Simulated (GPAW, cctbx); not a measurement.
# How far are the atoms of NbRu3C from free atoms?

Question: by how much does bonding change the X-ray structure factors of NbRu3C, how firmly does DFT give the change, and what does a routine refinement make of it?

The structure was built from the perovskite structure type, with a starting volume within about 10 % of a database entry's, and then relaxed; it need not be the stable form. All numbers below are calculated.

## 1. Relax the structure

The density hangs on the geometry, so cell and atoms are relaxed first, with the symmetry held. The cutoff is set higher than for the density because stress converges slowly with plane waves.

Settings: GPAW 26.7.0, PBE, 670 eV, 5×5×5 k-points, Fermi–Dirac width 0.1 eV, BFGS to 0.03 eV/Å.

```text
cell
1.0
     3.948833371    0.000000000    0.000000000
     0.000000000    3.948833371    0.000000000
     0.000000000    0.000000000    3.948833371
Nb C Ru
1 1 3
Direct
0.000000000 0.000000000 0.000000000
0.500000000 0.500000000 0.500000000
0.000000000 0.500000000 0.500000000
0.500000000 0.000000000 0.500000000
0.500000000 0.500000000 0.000000000
```

```console
$ OMP_NUM_THREADS=1 mpirun -n 4 gpaw python run.py > gpaw.log
```

```text
BFGS:    0      -47.839706        1.914337
BFGS:    1      -47.979028        1.465908
BFGS:    2      -48.189627        0.117073
BFGS:    3      -48.191195        0.008071
cell  4.0484 4.0484 4.0484  90.00 90.00 90.00
volume 66.351 A^3, largest force 0.000 eV/A, largest stress 0.10 GPa
```

After 3 steps the volume has changed by +7.8 % and the energy by -0.351 eV; the largest stress left is 0.10 GPa. It took 32 s on 4 cores of Arm Neoverse V1 (shared host), peak memory 0.82 GiB.

Relaxed structure: Pm-3m (no. 221), a = 4.0484 Å, b = 4.0484 Å, c = 4.0484 Å, α = 90.00°, β = 90.00°, γ = 90.00°.

```csv
atom,mult.,x,y,z
Ru1,3,0,1/2,1/2
Nb1,1,0,0,0
C1,1,1/2,1/2,1/2
```

## 2. The all-electron density

X-rays see the whole electron density, so the PAW density is rebuilt with its core regions. Subtracting spherical free atoms from the same code cancels the cores and leaves the deformation density Δρ, the part due to bonding.

Settings: PBE, 550 eV, 6×6×6 k-points, Fermi–Dirac width 0.1 eV; primitive cell of 5 atoms.

```console
$ OMP_NUM_THREADS=1 mpirun -n 4 gpaw python run.py > gpaw.log
```

```text
|iter:   1|       0s |  -53.265633 | +0.36 |       |
|iter:   2|       1s |  -51.855056 | -1.62 | -1.00 |
|iter:   3|       1s |  -48.245783 | -0.62 | -1.05 |
...
|iter:   9|       7s |  -48.127976c| -6.06 | -3.69 |
|iter:  10|       8s |  -48.127944c| -7.15 | -4.04c|
|iter:  11|       9s |  -48.127937c| -7.95c| -4.63c|
```

```text
grid (48, 48, 48)  electrons 179.000  moved by bonding 1.573 e
deformation density beyond 0.5 A of the nuclei: max 0.110, min -0.229 e/A^3
atom        x       y       z   Voronoi charge  moment
Ru1    0.0000  0.5000  0.5000      0.048       0.00
Ru2    0.5000  0.0000  0.5000      0.048       0.00
Ru3    0.5000  0.5000  0.0000      0.048       0.00
Nb4    0.0000  0.0000  0.0000      0.328       0.00
C 5    0.5000  0.5000  0.5000     -0.472       0.00
mean inner potential of superposed free atoms 29.918 V
total magnetic moment 0.000 muB
```

Deformation density in a plane through the shortest contact of the Ru atom at the origin, in 0.01 e/Å³ (clipped at ±99); x from -1.6 to 3.6 Å, y from 2.4 down to -2.4 Å:

```text
-21  -6   2   4   3   3   4   3  -4 -19   .   . -15  -3   3   4
 -9  -4   1   3   3   3   3   2  -3 -11   .   . -10  -2   3   3
-22  -6   2   4   3   3   4   3  -4 -19   . -16 -15  -3   4   4
 -8  -1   4   4   2   2   3   4   1  -7  -9  -9  -6   2   4   3
  7   5   1  -5  -4  -4  -5   0   5   7   9   9   6   4  -1  -5
  7   8  -4 -19 -14   . -21  -7   7   8   .   7   8   5 -10 -22
  7  11  -4 -18   .   . -14  -8   9   8   .   .   9   7 -12  -5
  7   8  -4 -19 -14   . -21  -7   7   8   .   7   8   5 -10 -22
  7   5   1  -5  -4  -4  -5   0   5   7   9   9   6   4  -1  -5
 -8  -1   4   4   2   2   3   4   1  -7  -9  -9  -6   2   4   3
-22  -6   2   4   3   3   4   3  -4 -19   . -16 -15  -3   4   4
 -9  -4   1   3   3   3   3   2  -3 -11   .   . -10  -2   3   3
-21  -6   2   4   3   3   4   3  -4 -19   .   . -15  -3   3   4
```

Atoms in or within 0.15 Å of the plane: Ru (0.0, 0.0), Ru (2.0, 2.0), Ru (2.0, -2.0), C (2.0, 0.0) Å. Dots mark points within about 0.45 Å of a nucleus; large values next to them are atomic features.

C gains most (-0.47 e) and Nb loses most (+0.33 e), as electronegativity suggests. Such charges fall far short of formal ones, since overlapping free atoms already put density on their neighbours. Along the shortest contact from the Ru atom at the map's origin, Ru–C at 2.02 Å, Δρ is +0.02 e/Å³ at the midpoint and highest, +0.11, 1.35 Å from Ru (points within 0.5 Å of a nucleus left out): little piles up between the atoms. At the midpoints of other shortest contacts it is +0.04 (Ru–Ru, 2.86 Å) and +0.05 (Ru–Nb, 2.86 Å) e/Å³. Point values carry grid noise of about 0.01 e/Å³. The run needed 11 iterations, 19 s.

## 3. From the density to structure factors

The Fourier components of Δρ, added to those of the free atoms, give the static X-ray structure factors; the Mott–Bethe relation turns them into the Fourier components V of the potential that fast electrons feel.

```text
static structure factors of the conventional cell: F in electrons, V (Mott-Bethe) in volts
   h  k  l      d  |F| table  |F| free   |F| DFT   change   |V| free  |V| DFT  change %
   0  1  0  4.0484     7.880     7.861     8.112    0.251     1.290    1.006    -22.0
   0  1  1  2.8627     0.973     1.012     0.985   -0.027     1.126    1.141      1.4
   1  1  1  2.3373   131.161   130.989   129.988   -1.000    13.590   13.968      2.8
   0  2  0  2.0242   130.564   130.457   129.897   -0.560    13.740   13.898      1.2
   0  2  1  1.8105     4.977     4.990     5.057    0.067     0.908    0.893     -1.7
   1  2  1  1.6528     0.339     0.348     0.594    0.246     0.500    0.454     -9.3
   0  2  2  1.4313   111.039   111.161   111.194    0.033     9.601    9.596     -0.0
   1  2  2  1.3495     3.890     3.883     3.794   -0.089     0.644    0.655      1.7
   0  3  0  1.3495     3.890     3.883     3.610   -0.273     0.644    0.678      5.3
   0  3  1  1.2802     0.250     0.271     0.203   -0.069     0.309    0.317      2.5
   1  3  1  1.2206    98.073    98.252    98.455    0.202     7.076    7.055     -0.3
   2  2  2  1.1687    99.462    99.661    99.852    0.191     7.486    7.468     -0.2
   0  3  2  1.1228     3.325     3.338     3.239   -0.099     0.493    0.502      1.7
   1  3  2  1.0820     0.296     0.291     0.236   -0.055     0.219    0.224      2.0
```

The largest X-ray change is -1.00 e on 111, 0.8 % of |F|. For electrons V goes as (Z − F)/g², so a change of F counts against Z − F, which is small at low angle and wherever the atoms' terms cancel: |V| of 010 moves by -22.0 % (1.29 to 1.01 V) against +3.2 % in |F|. The last three rows change by 0.19 e or less, against 1.00 e at the top: the effect is concentrated at low angle. The tabulated Hartree–Fock atoms differ from the free DFT atoms by up to 0.20 e, so the choice of reference atom matters too.

## 4. Which functional?

The same geometry is run with other functionals, to see whether the bonding signal is larger than the spread between approximations. Free atoms are LDA for LDA and PBE otherwise; meta-GGAs and hybrids keep PBE cores. Any other changed setting is in the row's label.

| run | ΔF 111 (e) | ΔF 020 (e) | ΔF 030 (e) | q(C) (e) | moved (e) | time |
| --- | --- | --- | --- | --- | --- | --- |
| PBE | -1.000 | -0.560 | -0.273 | -0.472 | 1.573 | 19 s |
| LDA | -0.984 | -0.554 | -0.259 | -0.463 | 1.529 | 18 s |
| SCAN | -1.047 | -0.612 | -0.294 | -0.469 | 1.690 | 44 s |

At the base's settings ΔF(111) spans -1.047 to -0.984 e, a spread of 6 % of the PBE value; over the three listed reflections the spread is at most 13 %, so sign and size hold across the functionals. Times are from shared hosts.

## 5. Refining ordinary atoms against data with bonding

Routine crystallography fits spherical atoms. To see the bias, intensities are simulated from tabulated atoms plus the DFT change ΔF, so that bonding alone can misfit (2204 reflections of the full sphere, merged to the counts below, to 0.5 Å, 1 % proportional noise plus counting noise, assumed isotropic U as listed, Δρ smeared by the mean U) and refined with cctbx over different ranges.

```csv
range,data,R1,GooF,U Ru1 (true 0.0064),U Nb1 (true 0.0066),U C1 (true 0.0115),largest shift (Å),"Δρ max, min (e/Å³)"
all data,82,0.0038,1.19,0.0064,0.0066,0.0119,0.0000,"0.46, -0.33"
"low resolution, d > 0.84",23,0.0045,1.73,0.0062,0.0065,0.0134,0.0000,"0.17, -0.20"
"high order, d < 0.75",50,0.0026,0.82,0.0064,0.0066,0.0119,0.0000,"0.16, -0.12"
"occupancies free, d > 0.7",36,0.0041,1.53,0.0063,0.0065,0.0126,0.0000,"0.36, -0.28"
```

With all data GooF is 1.19, diluted by the many high-angle data; the misfit shows at low resolution; the top residual peak lies 0.00 Å from C and 2.02 Å from Ru, on the atom. No U is off by more than 3 s.u. at low resolution. Symmetry fixes every coordinate, so the shifts are zero by construction. With Ru1 held at 1 and the scale free, the other occupancies refine to Nb1 1.000(0.002) and C1 1.018(0.022), within three s.u. of full.

## 6. Answer

Bonding moves 1.57 e in the primitive cell of NbRu3C and changes the structure factors of the conventional cell in the table above by at most 1.00 e (111, 0.8 %), and among reflections above 2 % of the strongest by up to 7.0 % (030). The shortest bond, Ru–C, has Δρ = +0.02 e/Å³ at its midpoint. At the base's settings ΔF(111) spans -1.047 to -0.984 e, a spread of 6 % of the PBE value; over the three listed reflections the spread is at most 13 %, so sign and size hold across the functionals. With all data GooF is 1.19, diluted by the many high-angle data. Limits: static density, frozen cores, no spin–orbit coupling.

[Outputs are excerpts: Python notices, other lines and further rows are left out; steps that failed or that the build refused (PBEsol, TPSS) are not shown.]

[Logs are printed without paths, hosts, clocks, repeated set-up lines and the standing remarks that a program may print on its own settings, such as how far it seeks lower states.]
